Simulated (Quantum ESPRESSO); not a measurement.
# CdF2 (Fm-3m): modes at Γ and the response to a field, part 2 of 4

Which modes does CdF2 (Fm-3m) have at the zone centre?

Quantum ESPRESSO 7.5; DFT LDA, scalar-relativistic, plane waves, PseudoDojo norm-conserving pseudopotentials.

So far. Step 2 (A first look): A gap of 2.8 eV opens on this mesh, so the crystal is taken as an insulator; the start stands at -5.7 GPa. Step 4 (Self-consistent run for the response): The cell stands at 0.0070 GPa, close enough for phonons.

### Step 5. Zone-centre response

At q = 0 one unit cell holds all displacements; symmetry groups them into irreducible representations that are solved one by one. The response to a field gives ε∞ and the Born charges, which polar modes need.

Input file ph.in:

```
phonons
&inputph
   prefix = 'x'
   outdir = './tmp'
   fildyn = 'g.dyn'
   tr2_ph = 1.0d-18
   epsil = .true.
/
0.000000000000 0.000000000000 0.000000000000
```

The run is started by

```sh
OMP_NUM_THREADS=1 mpirun -n 4 ph.x -nk 4 -in ph.in > ph.out
```

The log of the run:

```text
[banners, grids, parts of the stress and lines that vanish by symmetry left out]
[banner, memory and clock lines left out]
Program PHONON v.7.5

     ./tmp/x.save/

     IMPORTANT: XC functional enforced from input :
     Exchange-correlation= PW
                           (   1   4   0   0   0   0   0)
     Any further DFT definition will be discarded
     Please, verify this is what you really want

     G-vector sticks info

     Reading collected, re-writing distributed wavefunctions in ./tmp/

     Number and degeneracy of irreps per q-point
       N         xq(1)         xq(2)         xq(3)   N irreps
       1   0.000000000   0.000000000   0.000000000       3
        3   3   3

     Calculation of q =    0.0000000   0.0000000   0.0000000

     phonons

     bravais-lattice index     =            2
     lattice parameter (alat)  =      10.0117  a.u.
     unit-cell volume          =     250.8792 (a.u.)^3
     number of atoms/cell      =            3
     number of atomic types    =            2
     kinetic-energy cut-off    =     112.0000  Ry
     charge density cut-off    =     448.0000  Ry
     convergence threshold     =      1.0E-18
     beta                      =       0.7000
     number of iterations used =            4
     Exchange-correlation= PW
                           (   1   4   0   0   0   0   0)

     celldm(1)=   10.01171  celldm(2)=    0.00000  celldm(3)=    0.00000
     celldm(4)=    0.00000  celldm(5)=    0.00000  celldm(6)=    0.00000

     crystal axes: (cart. coord. in units of alat)
               a(1) = ( -0.5000  0.0000  0.5000 )
               a(2) = (  0.0000  0.5000  0.5000 )
               a(3) = ( -0.5000  0.5000  0.0000 )

     reciprocal axes: (cart. coord. in units 2 pi/alat)
               b(1) = ( -1.0000 -1.0000  1.0000 )
               b(2) = (  1.0000  1.0000  1.0000 )
               b(3) = ( -1.0000  1.0000 -1.0000 )

     Atoms inside the unit cell:

     Cartesian axes

     site n.  atom      mass           positions (alat units)
        1  Cd    112.4140   tau(    1) = (    0.00000    0.00000    0.00000  )
        2  F      18.9984   tau(    2) = (   -0.75000    0.75000    0.75000  )
        3  F      18.9984   tau(    3) = (   -0.25000    0.25000    0.25000  )

     Computing dynamical matrix for
                    q = (   0.0000000   0.0000000   0.0000000 )

     49 Sym.Ops. (with q -> -q+G )

     G cutoff = 1137.4563  (  39957 G-vectors)     FFT grid: ( 48, 48, 48)
     number of k points=    29
                       cart. coord. in units 2pi/alat
        k(    1) = (   0.0000000   0.0000000   0.0000000), wk =   0.0039062
        k(    2) = (  -0.1250000   0.1250000  -0.1250000), wk =   0.0312500
        k(    3) = (  -0.2500000   0.2500000  -0.2500000), wk =   0.0312500
        [... further k-points left out ...]

     PseudoPot. # 1 for Cd read from file:
     ./pseudo/Cd.upf
     Pseudo is Norm-conserving + core correction, Zval = 20.0
     Using radial grid of 1336 points,  6 beta functions with:
                l(1) =   0
                l(2) =   0
                l(3) =   1
                l(4) =   1
                l(5) =   2
                l(6) =   2

     PseudoPot. # 2 for F  read from file:
     ./pseudo/F.upf
     Pseudo is Norm-conserving + core correction, Zval =  7.0
     Using radial grid of  824 points,  5 beta functions with:
                l(1) =   0
                l(2) =   0
                l(3) =   1
                l(4) =   1
                l(5) =   2

     Mode symmetry, O_h (m-3m)  point group:

     Electric field:
     Dielectric constant
     Born effective charges as d Force / d E

     Atomic displacements:
     There are    3 irreducible representations

     Representation     1      3 modes -  To be done

     Representation     2      3 modes -  To be done

     Representation     3      3 modes -  To be done

     Alpha used in Ewald sum =   2.8000

     Electric Fields Calculation

      iter #   1   av.it.:   8.0
      thresh= 1.000E-02 alpha_mix =  0.700 |ddv_scf|^2 =  8.083E-09

      iter #   2   av.it.:  17.0
      thresh= 8.990E-06 alpha_mix =  0.700 |ddv_scf|^2 =  3.353E-10

      iter #   3   av.it.:  17.0
      thresh= 1.831E-06 alpha_mix =  0.700 |ddv_scf|^2 =  1.010E-11

      iter #   4   av.it.:  17.1
      thresh= 3.178E-07 alpha_mix =  0.700 |ddv_scf|^2 =  1.500E-13

      iter #   5   av.it.:  16.5
      thresh= 3.874E-08 alpha_mix =  0.700 |ddv_scf|^2 =  3.668E-15

      iter #   6   av.it.:  16.7
      thresh= 6.056E-09 alpha_mix =  0.700 |ddv_scf|^2 =  2.315E-17

      iter #   7   av.it.:  16.9
      thresh= 4.811E-10 alpha_mix =  0.700 |ddv_scf|^2 =  2.351E-19

     End of electric fields calculation

          Dielectric constant in cartesian axis

          (       2.916618647      -0.000000000       0.000000000 )
          (      -0.000000000       2.916618647       0.000000000 )
          (       0.000000000       0.000000000       2.916618647 )

          Effective charges (d Force / dE) in cartesian axis without acoustic sum rule applied (asr)

           atom    1  Cd    Mean Z*:        2.45250
      Ex  (        2.45250       -0.00000        0.00000 )
      Ey  (       -0.00000        2.45250       -0.00000 )
      Ez  (       -0.00000       -0.00000        2.45250 )
           atom    2  F     Mean Z*:       -1.22590
      Ex  (       -1.22590        0.00000       -0.00000 )
      Ey  (        0.00000       -1.22590       -0.00000 )
      Ez  (       -0.00000       -0.00000       -1.22590 )
           atom    3  F     Mean Z*:       -1.22590
      Ex  (       -1.22590        0.00000        0.00000 )
      Ey  (       -0.00000       -1.22590        0.00000 )
      Ez  (        0.00000        0.00000       -1.22590 )

          Effective charges Sum: Mean:        0.00070
              0.00070       -0.00000       -0.00000
             -0.00000        0.00070       -0.00000
             -0.00000        0.00000        0.00070

          Effective charges (d Force / dE) in cartesian axis with asr applied:
           atom    1  Cd    Mean Z*:        2.45227
      E*x (        2.45227       -0.00000        0.00000 )
      E*y (       -0.00000        2.45227       -0.00000 )
      E*z (       -0.00000       -0.00000        2.45227 )
           atom    2  F     Mean Z*:       -1.22614
      E*x (       -1.22614        0.00000       -0.00000 )
      E*y (        0.00000       -1.22614       -0.00000 )
      E*z (       -0.00000       -0.00000       -1.22614 )
           atom    3  F     Mean Z*:       -1.22614
      E*x (       -1.22614        0.00000        0.00000 )
      E*y (       -0.00000       -1.22614        0.00000 )
      E*z (        0.00000        0.00000       -1.22614 )

     Representation #   1 modes #   1   2   3

     Self-consistent Calculation

      iter #   1   av.it.:   9.9
      thresh= 1.000E-02 alpha_mix =  0.700 |ddv_scf|^2 =  7.682E-07

      iter #   2   av.it.:  17.3
      thresh= 8.765E-05 alpha_mix =  0.700 |ddv_scf|^2 =  8.648E-09

      iter #   3   av.it.:  17.5
      thresh= 9.300E-06 alpha_mix =  0.700 |ddv_scf|^2 =  2.806E-11

      iter #   4   av.it.:  18.0
      thresh= 5.298E-07 alpha_mix =  0.700 |ddv_scf|^2 =  2.333E-13

      iter #   5   av.it.:  17.5
      thresh= 4.830E-08 alpha_mix =  0.700 |ddv_scf|^2 =  1.526E-15

      iter #   6   av.it.:  18.2
      thresh= 3.906E-09 alpha_mix =  0.700 |ddv_scf|^2 =  8.022E-18

      iter #   7   av.it.:  18.2
      thresh= 2.832E-10 alpha_mix =  0.700 |ddv_scf|^2 =  2.097E-19

     End of self-consistent calculation

     Convergence has been achieved

     Representation #   2 modes #   4   5   6

     Self-consistent Calculation

[...]
End of self-consistent calculation

     Convergence has been achieved

     Representation #   3 modes #   7   8   9

     Self-consistent Calculation

[...]
iter #   2   av.it.:  17.2
      thresh= 2.353E-04 alpha_mix =  0.700 |ddv_scf|^2 =  4.763E-07

      iter #   3   av.it.:  16.9
      thresh= 6.901E-05 alpha_mix =  0.700 |ddv_scf|^2 =  6.239E-10

      iter #   4   av.it.:  17.8
      thresh= 2.498E-06 alpha_mix =  0.700 |ddv_scf|^2 =  5.986E-12

      iter #   5   av.it.:  17.5
      thresh= 2.447E-07 alpha_mix =  0.700 |ddv_scf|^2 =  3.366E-14

      iter #   6   av.it.:  17.5
      thresh= 1.835E-08 alpha_mix =  0.700 |ddv_scf|^2 =  6.847E-16

      iter #   7   av.it.:  17.4
      thresh= 2.617E-09 alpha_mix =  0.700 |ddv_scf|^2 =  3.952E-18

      iter #   8   av.it.:  18.2
      thresh= 1.988E-10 alpha_mix =  0.700 |ddv_scf|^2 =  9.164E-20

     End of self-consistent calculation

     Convergence has been achieved

     Number of q in the star =    1
     List of q in the star:
          1   0.000000000   0.000000000   0.000000000

          Dielectric constant in cartesian axis

          (       2.916618647      -0.000000000       0.000000000 )
          (      -0.000000000       2.916618647       0.000000000 )
          (       0.000000000       0.000000000       2.916618647 )

          Effective charges (d Force / dE) in cartesian axis without acoustic sum rule applied (asr)

           atom    1  Cd    Mean Z*:        2.45250
      Ex  (        2.45250       -0.00000        0.00000 )
      Ey  (       -0.00000        2.45250       -0.00000 )
      Ez  (       -0.00000       -0.00000        2.45250 )
           atom    2  F     Mean Z*:       -1.22590
      Ex  (       -1.22590        0.00000       -0.00000 )
      Ey  (        0.00000       -1.22590       -0.00000 )
      Ez  (       -0.00000       -0.00000       -1.22590 )
           atom    3  F     Mean Z*:       -1.22590
      Ex  (       -1.22590        0.00000        0.00000 )
      Ey  (       -0.00000       -1.22590        0.00000 )
      Ez  (        0.00000        0.00000       -1.22590 )

          Effective charges Sum: Mean:        0.00070
              0.00070       -0.00000       -0.00000
             -0.00000        0.00070       -0.00000
             -0.00000        0.00000        0.00070

          Effective charges (d Force / dE) in cartesian axis with asr applied:
           atom    1  Cd    Mean Z*:        2.45227
      E*x (        2.45227       -0.00000        0.00000 )
      E*y (       -0.00000        2.45227       -0.00000 )
      E*z (       -0.00000       -0.00000        2.45227 )
           atom    2  F     Mean Z*:       -1.22614
      E*x (       -1.22614        0.00000       -0.00000 )
      E*y (        0.00000       -1.22614       -0.00000 )
      E*z (       -0.00000       -0.00000       -1.22614 )
           atom    3  F     Mean Z*:       -1.22614
      E*x (       -1.22614        0.00000        0.00000 )
      E*y (       -0.00000       -1.22614        0.00000 )
      E*z (        0.00000        0.00000       -1.22614 )

     Diagonalizing the dynamical matrix

     q = (    0.000000000   0.000000000   0.000000000 )

 **************************************************************************
     freq (    1) =      -0.068139 [THz] =      -2.272863 [cm-1]
     freq (    2) =      -0.068139 [THz] =      -2.272863 [cm-1]
     freq (    3) =      -0.068139 [THz] =      -2.272863 [cm-1]
     freq (    4) =       7.142475 [THz] =     238.247321 [cm-1]
     freq (    5) =       7.142475 [THz] =     238.247321 [cm-1]
     freq (    6) =       7.142475 [THz] =     238.247321 [cm-1]
     freq (    7) =       9.555448 [THz] =     318.735439 [cm-1]
     freq (    8) =       9.555448 [THz] =     318.735439 [cm-1]
     freq (    9) =       9.555448 [THz] =     318.735439 [cm-1]
 **************************************************************************

     Mode symmetry, O_h (m-3m)  point group:

     freq (   1-   3) =         -2.3  [cm-1]   --> T_1u G_15  G_4- I
     freq (   4-   6) =        238.2  [cm-1]   --> T_1u G_15  G_4- I
     freq (   7-   9) =        318.7  [cm-1]   --> T_2g G_25' G_5+ R
```

Wall time 7.4 min (4 MPI ranks of Arm Neoverse V2, shared host).

This step gave:

| Property | Result |
| --- | --- |
| miss of the charge sum rule | 7.00e-4 e |
| largest acoustic frequency at the zone centre before the sum rule | -2.27 cm⁻¹ |
| highest optical zone-centre mode (no LO-TO term) | 318.7 cm⁻¹ |
| lowest optical zone-centre mode | 238.2 cm⁻¹ |
| mean high-frequency dielectric constant | 2.917 |
| largest Born charge in size (third of the trace) | 2.453 e |

Born charge (rows field, columns displacement), before the sum rule (e), principal values of the symmetric part by kind of site:

```tsv
atom	atoms with these values	low	middle	high	mean
Cd1	1	2.45	2.45	2.45	2.45
F2	2	-1.23	-1.23	-1.23	-1.23
```

In full for Cd1:

```
2.45 0.00 0.00
0.00 2.45 0.00
0.00 0.00 2.45
```

High-frequency dielectric tensor:

```
2.92 0.00 0.00
0.00 2.92 0.00
0.00 0.00 2.92
```

The acoustic modes at Γ come out as far as 2.3 cm⁻¹ from zero, where they should vanish, a small numerical error; the Born charges miss their sum rule by 7.0e-4 e, which is good.

### Step 6. Modes with the sum rule

A rigid shift of the crystal must cost nothing, but grids and finite bases break this; the acoustic sum rule is imposed before the matrix is diagonalised again. With Born charges the intensities follow, and the static dielectric tensor.

Input file dynmat.in:

```
&input
   fildyn = 'g.dyn'
   asr = 'simple'
   fileig = 'dynmat.eig'
   lperm = .true.
/
```

The run is started by

```sh
dynmat.x -in dynmat.in > dynmat.out
```

The log of the run:

```text
[banner, memory and clock lines left out]
Program DYNMAT v.7.5

     Reading Dynamical Matrix from file g.dyn
     ...Force constants read
     ...epsilon and Z* read
     A direction for q was not specified:TO-LO splitting will be absent

     Polarizability (A^3 units)
     multiply by 0.610175 for Clausius-Mossotti correction
         5.670142   -0.000000    0.000000
        -0.000000    5.670142    0.000000
         0.000000    0.000000    5.670142

     IR activities are in (D/A)^2/amu units

# mode   [cm-1]    [THz]      IR
    1     -0.00   -0.0000    0.0000
    2     -0.00   -0.0000    0.0000
    3      0.00    0.0000    0.0000
    4    238.27    7.1431    4.8856
    5    238.27    7.1431    4.8856
    6    238.27    7.1431    4.8856
    7    318.75    9.5560    0.0000
    8    318.75    9.5560    0.0000
    9    318.75    9.5560    0.0000

Electronic dielectric permittivity tensor (relative, adimensional)
         2.916619   -0.000000    0.000000
        -0.000000    2.916619    0.000000
         0.000000    0.000000    2.916619

 ... with zone-center polar mode contributions
         7.853737   -0.000000    0.000000
        -0.000000    7.853737   -0.000000
         0.000000   -0.000000    7.853737

[end of the log left out, with the tail of the file of modes that dynmat.x writes under the same name]
```

The job ended after 0.51 s (1 thread).

Numbers from this step:

* highest optical zone-centre mode (no LO-TO term): 318.8 cm⁻¹
* lowest optical zone-centre mode: 238.3 cm⁻¹
* mean static dielectric constant: 7.854

Unit eigenvectors of the mass-weighted matrix after the sum rule; no LO-TO term. The modes at Γ (shares of kinetic energy by element, %):

```tsv
mode	frequency (cm⁻¹)	symmetry	Cd %	F %
1	0.0	acoustic	75	25
2	0.0	acoustic	75	25
3	0.0	acoustic	75	25
4	238.3	T1u	25	75
5	238.3	T1u	25	75
6	238.3	T1u	25	75
7	318.8	T2g	0	100
8	318.8	T2g	0	100
9	318.8	T2g	0	100
```

Displacements in mode 4 (238.3 cm⁻¹), the largest set to 1:
```
Cd1 -0.10  0.06 -0.34
F2   0.29 -0.17  1.00
F3   0.29 -0.17  1.00
```

Displacements in mode 8 (318.8 cm⁻¹), the largest set to 1:
```
Cd1  0.00  0.00  0.00
F2   0.00  0.00  1.00
F3   0.00  0.00 -1.00
```

Degenerate modes summed, no LO-TO term. Infrared lines, with heights relative to the strongest:

```tsv
position (cm⁻¹)	lines merged	label	IR intensity, relative
238	3	T1u	100
319	3	T2g	0.0
```

Static dielectric tensor (ions relaxed, fixed cell):

```
7.85 0.00 0.00
0.00 7.85 0.00
0.00 0.00 7.85
```

The rule moves no optical mode by more than 0.1 cm⁻¹.

### Step 7. The LO-TO splitting (1 0 0)

A longitudinal polar mode sets up a macroscopic field that stiffens it; the term hangs on the direction from which q goes to zero.

Input file dynmat.in:

```
&input
   fildyn = 'g.dyn'
   asr = 'simple'
   fileig = 'dynmat.eig'
   q(1) = 1.0
   q(2) = 0.0
   q(3) = 0.0
/
```

The run is started by

```sh
dynmat.x -in dynmat.in > dynmat.out
```

The log of the run:

```text
[banner, memory and clock lines left out]
Program DYNMAT v.7.5

     Reading Dynamical Matrix from file g.dyn
     ...Force constants read
     ...epsilon and Z* read

     Polarizability (A^3 units)
     multiply by 0.610175 for Clausius-Mossotti correction
         5.670142   -0.000000    0.000000
        -0.000000    5.670142    0.000000
         0.000000    0.000000    5.670142

     IR activities are in (D/A)^2/amu units

# mode   [cm-1]    [THz]      IR
    1     -0.00   -0.0000    0.0000
    2     -0.00   -0.0000    0.0000
    3      0.00    0.0000    0.0000
    4    238.27    7.1431    4.8856
    5    238.27    7.1431    4.8856
    6    318.75    9.5560    0.0000
    7    318.75    9.5560    0.0000
    8    318.75    9.5560    0.0000
    9    390.99   11.7215    4.8856

[end of the log left out, with the tail of the file of modes that dynmat.x writes under the same name]
```

It took 0.5 s on 1 thread.

This step gave:

```yaml
highest_mode_moved_by_the_lo_to_term: 391.0 cm⁻¹
```

Zone-centre frequencies as printed; negative means imaginary. Modes:

```tsv
mode	frequency (cm⁻¹)
1	0
2	0
3	0
4	238.3
5	238.3
6	318.8
7	318.8
8	318.8
9	391
```

The field moves one mode, from 238 to 391 cm⁻¹; the others stay.

### Step 8. Self-consistent run for the response, volume × 0.94

Bonds stiffen under compression, so frequencies follow the volume; the atoms are not relaxed anew.

Input file scf.in:

```
&control
   calculation = 'scf'
   prefix = 'x'
   outdir = './tmp'
   pseudo_dir = './pseudo'
   tprnfor = .true.
   tstress = .true.
/
&system
   ibrav = 2
   celldm(1) = 9.80733108
   nat = 3
   ntyp = 2
   ecutwfc = 112.0
   occupations = 'fixed'
   nbnd = 19
/
&electrons
   conv_thr = 1.0d-12
   mixing_beta = 0.7
   electron_maxstep = 100
/
ATOMIC_SPECIES
 Cd    112.4140  Cd.upf
 F      18.9984  F.upf
ATOMIC_POSITIONS crystal
 Cd     0.000000000   0.000000000   0.000000000
 F      0.750000000   0.750000000   0.750000000
 F      0.250000000   0.250000000   0.250000000
K_POINTS automatic
 8 8 8 0 0 0
```

The run is started by

```sh
OMP_NUM_THREADS=1 mpirun -n 4 pw.x -nk 4 -in scf.in > scf.out
```

The log of the run:

```text
[banners, grids, parts of the stress and lines that vanish by symmetry left out]
[banner, memory and clock lines left out]
Program PWSCF v.7.5

[...]
kinetic-energy cutoff     =     112.0000  Ry
     charge density cutoff     =     448.0000  Ry
     scf convergence threshold =      1.0E-12
[...]
Exchange-correlation= SLA  PW   NOGX NOGC
                           (   1   4   0   0   0   0   0)
[...]
48 Sym. Ops., with inversion, found
[...]
number of k points=    29
[...]
End of self-consistent calculation
[...]
highest occupied, lowest unoccupied level (ev):     7.9723   11.2041
!    total energy              =    -449.01166829 Ry
[...]
convergence has been achieved in  13 iterations
[...]
atom    1 type  1   force =     0.00000000    0.00000000    0.00000000
     atom    2 type  2   force =     0.00000000    0.00000000   -0.00000000
     atom    3 type  2   force =     0.00000000    0.00000000    0.00000000
     Total force =     0.000000     Total SCF correction =     0.000000
[...]
total   stress  (Ry/bohr**3)                   (kbar)     P=       91.25
[...]
XML data file, charge density, pseudopotentials, collected wavefunctions
```

It took 15 s on 4 MPI ranks; 59 s of CPU time.

Numbers from this step:

```yaml
volume_per_atom: 11.65 Å³
pressure: 9.125 GPa
gap_on_the_k_mesh: 3.232 eV
```

[end of part 2 of 4]

[Host names and launcher messages were left out of these logs when they were recorded.]

[Logs are printed without paths, hosts, clocks, repeated set-up lines and the standing remarks that a program may print on its own settings, such as how far it seeks lower states.]

[Hosts, paths, dates, database ids (printed as entryN), source tags and the programs' standing remarks are cut or masked in the printed files.]
